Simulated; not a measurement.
# Cs on Au(111): change of the work function

How does one ordered layer of Cs (fcc site) change the work function of Au(111), and what dipole does each adsorbate carry?

Method: plane-wave DFT, PBE, built-in PAW.

Report form: the programs' logs are mostly left out.

## Step 1: Set-up

The cell holds 4 atoms: 4 Au. Cell: a = 2.885 Å, b = 2.885 Å, c = 25.067 Å, α = 90.0°, β = 90.0°, γ = 60.0°. Vacuum lies along c.

## Step 2: The clean slab

The bare slab comes first, as the zero from which every change is counted. The two lowest layers are held at bulk places and the upper ones relax. The dipole correction removes the false field that a one-sided slab makes across the periodic vacuum, so each face gets a flat vacuum level of its own.

Input file input.yaml:

```yaml
crystal:
  lattice:
    - [2.8849956672, 0.0, 0.0]
    - [1.4424978336, 2.4984795376, 0.0]
    - [0.0, 0.0, 25.0667672949]
  atoms:
    - { symbol: Au, position: [0.0, 0.0, 0.3590411118] }
    - { symbol: Au, position: [0.3333333333, 0.3333333333, 0.4530137039] }
    - { symbol: Au, position: [0.6666666667, 0.6666666667, 0.5469862961] }
    - { symbol: Au, position: [0.0, 0.0, 0.6409588882] }
kpoints:
  mp_grid: { grid: [12, 12, 1] }
hamiltonian:
  xc: pbe
scf:
  occupations: { method: fermi_dirac, width: 0.1 }
  convergence: { dr2_threshold: 1.0e-08 }
efield:
  axis: 3
  dipole_correction: true
  ramp_position: 0.97
  ramp_width: 0.06
relax:
  f_tol: 0.02
  max_steps: 60
  constraints: [{ sites: [0, 1] }]
output:
  write_potential: true
  write_density: true
  volumetric_format: npy
```

Launch:

```
$ dft run input.yaml --threads 4 --pin off --max-ram 6144MiB --backend cpu --events-out ev --progress --plain --runs-dir out
```

Run time: 11 s. Hardware: 4 threads of Arm Neoverse V2, shared host; peak memory 0.51 GiB; 41 s of CPU time.

The steps of the relaxation:

| step | energy less that of the first step (eV) | largest force component (eV/Å) |
| --- | --- | --- |
| 1 | 0.0000 | 0.4529 |
| 2 | -0.0379 | 0.1601 |
| 3 | -0.0404 | 0.0334 |
| 4 | -0.0405 | 0.0003 |

Forces are held to the 6 operations that the run works with; a distortion that breaks them can't arise in this run.

The atoms that moved most (Å):

| atom | dx | dy | dz | length |
| --- | --- | --- | --- | --- |
| Au4 | 0.000 | 0.000 | 0.225 | 0.225 |
| Au3 | 0.000 | 0.000 | 0.081 | 0.081 |

The relaxed structure:

```xyz
4
Lattice="2.8850 0.0000 0.0000 1.4425 2.4985 0.0000 0.0000 0.0000 25.0668" Properties=species:S:1:pos:R:3
Au    0.0000    0.0000    9.0000
Au    1.4425    0.8328   11.3556
Au    2.8850    1.6657   13.7926
Au    0.0000    0.0000   16.2921
```

This step gave:

| Property | Result |
| --- | --- |
| energy at zero smearing | -52596.6482 eV |
| work function, upper face | 5.161 eV |
| work function, lower face | 5.089 eV |
| dipole along the normal | -0.002857 e·Å |
| step between the vacuum levels | 0.07172 eV |

Running mean over 2.356 Å of the planar mean; the ramp of the sawtooth is left out. Electron's electrostatic potential energy less the Fermi level against z:

z (Å), electron's electrostatic potential energy less the Fermi level (eV) and a bar from the least value:
```
        4       5.09 ##############################
        5       5.09 ##############################
        6       5.03 ##############################
        7       4.02 ############################
        8      -3.47 ###########
        9      -8.30 #
       10      -8.66 
       11      -8.73 
       12      -8.28 #
       13      -8.13 #
       14      -8.47 #
       15      -7.31 ###
       16      -8.13 #
       17      -5.77 ######
       18       2.69 #########################
       19       5.02 ##############################
       20       5.15 ##############################
       21       5.16 ##############################
       22       5.16 ##############################
```

The relaxation took 4 steps and lowered the energy by 0.040 eV; the largest force on the free atoms ends at 3.3e-4 eV/Å.

The work function of the upper face is 5.16 eV.

## Step 3: The covered slab

System of this step: Cs/Au(111). The cell holds 17 atoms: 16 Au and 1 Cs. Cell: a = 5.770 Å, b = 5.770 Å, c = 28.918 Å, α = 90.0°, β = 90.0°, γ = 60.0°. Vacuum lies along c.

The clean slab as it ended is repeated in the plane and the adsorbate is set on one face; the cell's size fixes the coverage, and the k-mesh shrinks with it to keep the sampling density about even. Adsorbate and upper layers relax, since the dipole depends on the height.

Input file input.yaml:

```yaml
crystal:
  lattice:
    - [5.7699913344, 0.0, 0.0]
    - [2.8849956672, 4.9969590752, 0.0]
    - [0.0, 0.0, 28.9177893415]
  atoms:
    - { symbol: Au, position: [0.0, 0.0, 0.3112271099] }
    - { symbol: Au, position: [0.1666666667, 0.1666666667, 0.3926852417] }
    - { symbol: Au, position: [0.3333333333, 0.3333333333, 0.4769588197] }
    - { symbol: Au, position: [0.0, 0.0, 0.5633933222] }
    - { symbol: Au, position: [0.0, 0.5, 0.3112271099] }
    - { symbol: Au, position: [0.1666666667, 0.6666666667, 0.3926852417] }
    - { symbol: Au, position: [0.3333333333, 0.8333333333, 0.4769588197] }
    - { symbol: Au, position: [0.0, 0.5, 0.5633933222] }
    - { symbol: Au, position: [0.5, 0.0, 0.3112271099] }
    - { symbol: Au, position: [0.6666666667, 0.1666666667, 0.3926852417] }
    - { symbol: Au, position: [0.8333333333, 0.3333333333, 0.4769588197] }
    - { symbol: Au, position: [0.5, 0.0, 0.5633933222] }
    - { symbol: Au, position: [0.5, 0.5, 0.3112271099] }
    - { symbol: Au, position: [0.6666666667, 0.6666666667, 0.3926852417] }
    - { symbol: Au, position: [0.8333333333, 0.8333333333, 0.4769588197] }
    - { symbol: Au, position: [0.5, 0.5, 0.5633933222] }
    - { symbol: Cs, position: [0.1666666667, 0.1666666667, 0.6887728901] }
kpoints:
  mp_grid: { grid: [6, 6, 1] }
hamiltonian:
  xc: pbe
scf:
  occupations: { method: fermi_dirac, width: 0.1 }
  convergence: { dr2_threshold: 1.0e-08 }
efield:
  axis: 3
  dipole_correction: true
  ramp_position: 0.97
  ramp_width: 0.06
relax:
  f_tol: 0.02
  max_steps: 60
  constraints: [{ sites: [0, 1, 4, 5, 8, 9, 12, 13] }]
output:
  bader: true
  dos: { projected: true, e_range: [-8, 4] }
  write_potential: true
  write_density: true
  volumetric_format: npy
  elf: true
```

The job ended after 3.2 min (4 threads; peak memory 3.6 GiB; 13 min of CPU time).

Relaxation path:

| step | energy less that of the first step (eV) | largest force component (eV/Å) |
| --- | --- | --- |
| 1 | 0.0000 | 0.5690 |
| 2 | -0.0617 | 0.5602 |
| 3 | -0.1740 | 0.4173 |
| 4 | -0.2352 | 0.1413 |
| 5 | -0.2480 | 0.0439 |
| 6 | -0.2486 | 0.0043 |

The run keeps the 6 symmetry operations that it works with, so distortions that break them were not tested.

The atoms that moved most (Å):

| atom | dx | dy | dz | length |
| --- | --- | --- | --- | --- |
| Cs17 | 0.000 | 0.000 | -0.560 | 0.560 |
| Au16 | 0.000 | 0.000 | 0.198 | 0.198 |
| Au4 | -0.011 | -0.007 | 0.034 | 0.036 |
| Au12 | 0.011 | -0.007 | 0.034 | 0.036 |
| Au8 | 0.000 | 0.013 | 0.034 | 0.036 |
| Au11 | -0.004 | 0.002 | 0.022 | 0.023 |
| Au3 | 0.004 | 0.002 | 0.022 | 0.023 |
| Au7 | 0.000 | -0.005 | 0.022 | 0.023 |

Numbers from this step:

```
energy at zero smearing        : -216058.5891 eV
work function, upper face      : 1.694 eV
work function, lower face      : 5.156 eV
dipole along the normal        : 0.5516 e·Å
step between the vacuum levels : -3.462 eV
```

Running mean over 2.356 Å of the planar mean; the ramp of the sawtooth is left out. The electron's electrostatic potential energy less the Fermi level by z:

z (Å), electron's electrostatic potential energy less the Fermi level (eV) and a bar from the least value:
```
        4       5.16 ##############################
        5       5.15 ##############################
        6       5.09 ##############################
        7       4.08 ############################
        8      -3.40 ###########
        9      -8.24 #
       10      -8.61 
       11      -8.69 
       12      -8.17 #
       13      -7.98 ##
       14      -8.38 #
       15      -6.78 ####
       16      -8.00 ##
       17      -6.71 ####
       18      -0.71 #################
       19      -1.00 #################
       20      -1.37 ################
       21       0.30 ###################
       22       1.33 ######################
       23       1.57 ######################
       24       1.65 ######################
       25       1.68 ######################
```

The density of states has structure finer than the step of the table below, so its rows give means over 0.25 eV, whole bins alone (the curve runs from -8 to 1.98 eV). Peaks (eV: height): -4.690: 55.9, -4.150: 59.3, -4.030: 63.8, -3.520: 59.7, -3.010: 58.7, -2.260: 58.9, -2.050: 54.6.

Density of states against energy, zero at the Fermi level; means over each step:

| energy (eV) | density of states (states/eV a cell) |
| --- | --- |
| -7.75 | 2.85 |
| -7.50 | 2.12 |
| -7.25 | 3.17 |
| -7.00 | 4.03 |
| -6.75 | 9.57 |
| -6.50 | 15.5 |
| -6.25 | 19.4 |
| -6.00 | 34.5 |
| -5.75 | 26.3 |
| -5.50 | 18.6 |
| -5.25 | 26.7 |
| -5.00 | 26.6 |
| -4.75 | 35.4 |
| -4.50 | 33.3 |
| -4.25 | 46.0 |
| -4.00 | 42.9 |
| -3.75 | 32.2 |
| -3.50 | 39.3 |
| -3.25 | 34.6 |
| -3.00 | 37.3 |
| -2.75 | 45.6 |
| -2.50 | 31.3 |
| -2.25 | 42.2 |
| -2.00 | 39.4 |
| -1.75 | 17.2 |
| -1.50 | 6.44 |
| -1.25 | 6.13 |
| -1.00 | 6.61 |
| -0.75 | 3.26 |
| -0.50 | 3.38 |
| -0.25 | 3.26 |
| 0.00 | 11.2 |
| 0.25 | 4.53 |
| 0.50 | 7.14 |
| 0.75 | 7.32 |
| 1.00 | 4.34 |
| 1.25 | 4.17 |
| 1.50 | 11.9 |
| 1.75 | 11.4 |

Projected DOS per atom over height of the atomic layer and energy from the Fermi level. Layers: Au4 Au4 Au4 Au4 Cs from below.

Values in states/eV, 22 rows by 5 columns, each cell a mean:
```
0.27 0.28 0.28 0.21 0.44
0.17 0.18 0.19 0.15 0.31
0.16 0.20 0.17 0.15 0.93
0.24 0.19 0.18 0.28 0.60
0.39 0.38 0.41 0.34 0.50
0.17 0.17 0.17 0.16 0.21
0.39 0.26 0.29 0.42 0.15
0.42 0.38 0.37 0.27 0.12
1.92 2.04 1.80 1.14 0.09
2.60 2.35 2.30 2.26 0.04
2.82 1.85 2.20 3.29 0.09
2.29 1.45 2.21 2.88 0.08
2.39 1.39 1.57 2.43 0.06
3.12 2.69 2.54 3.23 0.04
1.93 2.34 2.38 2.18 0.02
1.39 1.58 2.03 1.75 0.01
1.13 1.48 1.59 1.36 0.01
1.65 2.56 1.92 1.47 0.03
0.76 1.58 1.25 0.47 0.03
0.39 0.78 0.50 0.29 0.03
0.14 0.22 0.20 0.11 0.02
0.12 0.22 0.20 0.09 0.02
```
Columns: height of the atomic layer (Å) from 9 to 19.4 (not evenly spaced); rows upwards: energy from the Fermi level (eV) from -7.96 to 1.95.

ELF in the ca plane at fractional y = 0.167, with atoms of Au and Cs within 0.2 Å of it. It is the smooth field of the valence electrons, not physical close to the nuclei.

Ten even steps from '0' (0.01) to '9' (0.88), each cell a mean:
```
21122221234442223444321037888630000011100000
21122221234442223444321002443200000011100000
22244432223332112333221000000000000111100000
22466642222221111222221100000000001111100000
22568753222211111222211100000000011111100000
22467653222221111222211100000000011111100000
22355542222222112222221100000000001111100000
21233321223432123343321000121000000111100000
21122211234443223444321014676410000011100000
21233321223432122343321169999741000001100000
22355542222222112222210499899973000001100000
22467653222221111222211796138984100001100000
22568753212211111222211794018984100001100000
22466642222221111222211698569974100001100000
22244432223332112333220389999862000001100000
```
Columns run along c (16.0 Å, from fractional 0.34 to 0.90 of the cell), rows up along a (5.8 Å). Atoms in or near the plane, at fractional coordinates: Au at (0.39, 0.17), Au at (0.39, 0.67), Cs at (0.67, 0.17).

Electrostatic potential energy in the ca plane at fractional y = 0.167, with atoms of Au and Cs within 0.2 Å of it. With pseudopotentials it is smooth inside the atoms' cores, unlike the true potential.

Ten even steps from '0' (-39 eV) to '9' (9 eV), each cell a mean:
```
89988899985458997546899988778999999999999999
89988899985458998546899999999999999999999999
99854479987679998778999999999999999999999999
98400038999899999999999999999999999999999999
98200017999999999999999999999999999999999999
98300027999999999999999999999999999999999999
98621258998889999888999999999999999999999999
89877789986568998657899999999999999999999999
89998999975358997546899998888999999999999999
89877789986568998657899986567899999999999999
98621258998889999888999853334789999999999999
98300017999999999999999743443589999999999999
97200017999999999999999644443589999999999999
98400038999899999999999743433689999999999999
99854579987779998778999875446899999999999999
```
Columns run along c (16.0 Å, from fractional 0.34 to 0.90 of the cell; values clipped at the 3rd and 97th percentile), rows up along a (5.8 Å). Atoms in or near the plane, at fractional coordinates: Au at (0.39, 0.17), Au at (0.39, 0.67), Cs at (0.67, 0.17).

Valence density in the ca plane at fractional y = 0.167, with atoms of Au and Cs within 0.2 Å of it. It is the smooth field of the valence electrons, not physical close to the nuclei.

Ten steps, logarithmic in the rise over the least value, from '0' (0 e/Å³) to '9' (13 e/Å³), each cell a mean:
```
22222221234543223554311012221100000000000000
22222221235543223554310000000000000000000000
22345532223432112343210000000000000000000000
22578863222221111222110000000000000000000000
23699974211211111121110000000000000000000000
23689973212221111222110000000000000000000000
22467742223322112333210000000000000000000000
22234322234542223454210000000000000000000000
22122221235543223554310001111000000000000000
22234322234543223444211123332100000000000000
22467742223322112332211234444210000000000000
23689973212221111222111244334320000000000000
23699974211211111121111344134320000000000000
22578863222221111222111244444310000000000000
22345532223432112343211134443210000000000000
```
Columns run along c (16.0 Å, from fractional 0.34 to 0.90 of the cell), rows up along a (5.8 Å). Atoms in or near the plane, at fractional coordinates: Au at (0.39, 0.17), Au at (0.39, 0.67), Cs at (0.67, 0.17).

The relaxation took 6 steps and lowered the energy by 0.25 eV; the largest force on the free atoms ends at 0.0043 eV/Å.

By hand: a sheet of dipoles makes a step −p/(ε₀A) in the electron's potential. With e/ε₀ = 180.95 V·Å, p = 0.5516 e·Å and A = 28.83 Å², that is −180.95 × (0.5516) / 28.83 = -3.462 eV, and the two vacuum levels of the run differ by -3.462 eV.

The covered face has 1.69 eV, -3.47 eV against the clean one; the bare back face has moved by +0.07 eV, a measure of how thin the slab is.

## Step 4: Work function against coverage

This step: plane-wave DFT, PBE, built-in PAW; work function against coverage.

The runs are now put side by side.

This step gave:

```yaml
work_function_of_the_clean_face: 5.161 eV
largest_change_of_the_work_function: -3.467 eV
```

Table of work function of the covered face by coverage:

| coverage (adsorbates/nm²) | work function of the covered face (eV) |
| --- | --- |
| 0.00 | 5.16 |
| 3.47 | 1.69 |

The dipole per adsorbate comes from the change of the cell's dipole. Coverage, by row:

| coverage (1/nm²) | coverage (ML) | work function (eV) | change (eV) | dipole per adsorbate, positive end outwards (debye) | mean height of the added atoms over the highest substrate atom (Å) |
| --- | --- | --- | --- | --- | --- |
| 3.468 | 0.25 | 1.694 | -3.467 | 2.704 | 2.867 |

## Step 5: The slab at 0.25 ML, atoms frozen

This step: plane-wave DFT, PBE, built-in PAW.

To see where the charge goes, the covered slab, the bare substrate and the adsorbate layer are each run at the same frozen positions and on the same grid.

Input file input.yaml:

```yaml
crystal:
  lattice:
    - [5.7699913344, 0.0, 0.0]
    - [2.8849956672, 4.9969590752, 0.0]
    - [0.0, 0.0, 28.9177893415]
  atoms:
    - { symbol: Au, position: [0.0, 0.0, 0.3112271099] }
    - { symbol: Au, position: [0.1666666667, 0.1666666667, 0.3926852417] }
    - { symbol: Au, position: [0.3338204056, 0.3338204056, 0.47773082] }
    - { symbol: Au, position: [-0.0013027321, -0.0013027321, 0.5645724741] }
    - { symbol: Au, position: [0.0, 0.5, 0.3112271099] }
    - { symbol: Au, position: [0.1666666667, 0.6666666667, 0.3926852417] }
    - { symbol: Au, position: [0.3338204056, 0.8323591887, 0.47773082] }
    - { symbol: Au, position: [-0.0013027321, 0.5026054643, 0.5645724741] }
    - { symbol: Au, position: [0.5, 0.0, 0.3112271099] }
    - { symbol: Au, position: [0.6666666667, 0.1666666667, 0.3926852417] }
    - { symbol: Au, position: [0.8323591887, 0.3338204056, 0.47773082] }
    - { symbol: Au, position: [0.5026054643, -0.0013027321, 0.5645724741] }
    - { symbol: Au, position: [0.5, 0.5, 0.3112271099] }
    - { symbol: Au, position: [0.6666666667, 0.6666666667, 0.3926852417] }
    - { symbol: Au, position: [0.8333333333, 0.8333333333, 0.4763783642] }
    - { symbol: Au, position: [0.5, 0.5, 0.5702474083] }
    - { symbol: Cs, position: [0.1666666667, 0.1666666667, 0.6693907201] }
kpoints:
  mp_grid: { grid: [6, 6, 1] }
hamiltonian:
  xc: pbe
scf:
  occupations: { method: fermi_dirac, width: 0.1 }
  convergence: { dr2_threshold: 1.0e-08 }
efield:
  axis: 3
  dipole_correction: true
  ramp_position: 0.97
  ramp_width: 0.06
output:
  write_potential: true
  write_density: true
  volumetric_format: npy
```

It took 39 s on 4 threads; peak memory 3.4 GiB.

This step gave:

- energy at zero smearing: -216058.5893 eV
- work function, upper face: 1.699 eV
- dipole along the normal: 0.5508 e·Å
- step between the vacuum levels: -3.457 eV

The work function of the upper face is 1.70 eV.

## Step 6: The substrate of the 0.25 ML cell alone

System of this step: Cs/Au(111), substrate alone, atoms held. The cell holds 16 atoms: 16 Au. Cell: a = 5.770 Å, b = 5.770 Å, c = 28.918 Å, α = 90.0°, β = 90.0°, γ = 60.0°. Vacuum lies along c.

The second part, atoms unmoved.

input.yaml: that of step 5 with these lines changed.

```diff
@@ -22,3 +22,2 @@
     - { symbol: Au, position: [0.5, 0.5, 0.5702474083] }
-    - { symbol: Cs, position: [0.1666666667, 0.1666666667, 0.6693907201] }
 kpoints:
```

Elapsed: 35 s, on 4 threads; peak memory 3.2 GiB; 2.3 min of CPU time.

This step gave:

- energy at zero smearing: -210386.5502 eV
- work function, upper face: 5.199 eV
- work function, lower face: 5.092 eV
- dipole along the normal: -0.01705 e·Å
- step between the vacuum levels: 0.1070 eV

The work function of the upper face is 5.20 eV.

## Step 7: The adsorbate layer of the 0.25 ML cell alone

System of this step: Cs/Au(111), adsorbate layer alone, atoms held. The cell holds 1 atom: 1 Cs. Its edges and angles: a = 5.770 Å, b = 5.770 Å, c = 28.918 Å, α = 90.0°, β = 90.0°, γ = 60.0°. Vacuum lies along c.

The third part; a free layer of atoms may carry a moment, so spin is on.

input.yaml, the sections that differ from step 6:

```yaml
crystal:
  lattice:
    - [5.7699913344, 0.0, 0.0]
    - [2.8849956672, 4.9969590752, 0.0]
    - [0.0, 0.0, 28.9177893415]
  atoms:
    - { symbol: Cs, position: [0.1666666667, 0.1666666667, 0.6693907201], spin: 1.0 }
magnetization:
  spin_polarized: true
# kpoints, hamiltonian, scf, efield, output: as in step 6
```

The job ended after 5 s (4 threads; peak memory 0.88 GiB; 19 s of CPU time).

Numbers from this step:

```
energy at zero smearing   : -5670.5589 eV
work function, upper face : 2.179 eV
dipole along the normal   : 1.83e-5 e·Å
```

At this spacing and smearing the free layer keeps no moment.

## Step 8: Density difference at 0.25 ML

This step: plane-wave DFT, PBE, built-in PAW; density difference on adsorption.

The densities of the parts are taken from that of the whole and averaged over planes; the first moment of what is left gives the step in the potential.

This step gave:

| Item | Value |
| --- | --- |
| largest charge moved | 0.01013 e/Å² |
| potential step from the moved charge | -3.563 eV |

Planar mean, whole system less its parts. Electron density difference against z:

| z (Å) | electron density difference (e/Å³) |
| --- | --- |
| 5 | -4.8e-7 |
| 6 | -4.0e-6 |
| 7 | -1.1e-5 |
| 8 | 7.8e-5 |
| 9 | 6.5e-5 |
| 10 | 9.2e-5 |
| 11 | 1.3e-4 |
| 12 | 5.5e-5 |
| 13 | 2.4e-4 |
| 14 | -4.6e-5 |
| 15 | -1.2e-4 |
| 16 | -8.8e-4 |
| 17 | 0.00441 |
| 18 | 0.00584 |
| 19 | -0.00512 |
| 20 | -0.00250 |
| 21 | -0.00160 |
| 22 | -7.3e-4 |
| 23 | 3.0e-6 |
| 24 | 8.6e-5 |
| 25 | 4.7e-5 |
| 26 | 1.8e-5 |
| 27 | 5.7e-6 |
| 28 | 1.4e-6 |

Planar mean, whole system less its parts. The electrons moved below z by z:

z (Å), electrons moved below z (e/Å²) and a bar from the least value:
```
        5     0.0000 ###
        6     0.0000 ###
        7     0.0000 ###
        8     0.0000 ###
        9     0.0000 ###
       10     0.0002 ###
       11     0.0001 ###
       12    -0.0001 ###
       13     0.0001 ###
       14     0.0000 ###
       15     0.0010 ######
       16    -0.0011 
       17    -0.0006 #
       18     0.0097 ##############################
       19     0.0066 #####################
       20     0.0026 ##########
       21     0.0013 #######
       22     0.0000 ###
       23    -0.0002 ##
       24    -0.0001 ###
       25     0.0000 ###
       26     0.0000 ###
       27     0.0000 ###
       28     0.0000 ###
```

(Part 1 of 2 ends here.)

[Logs are printed without paths, hosts, clocks, repeated set-up lines and the standing remarks that a program may print on its own settings, such as how far it seeks lower states.]

[Hosts, paths, dates, database ids (printed as entryN), source tags and the programs' standing remarks are cut or masked in the printed files.]

[Maps of the electrostatic potential energy from the program leave out the sawtooth potential of an applied field or a dipole correction, so their vacuum need not be flat; planar profiles and work functions include it.]

[The density of states shown here was stored with 400 of the rows of the run's finer table, so its peaks can read low, often by over a quarter, or be missed, and its means over a window can be off by a tenth or more.]
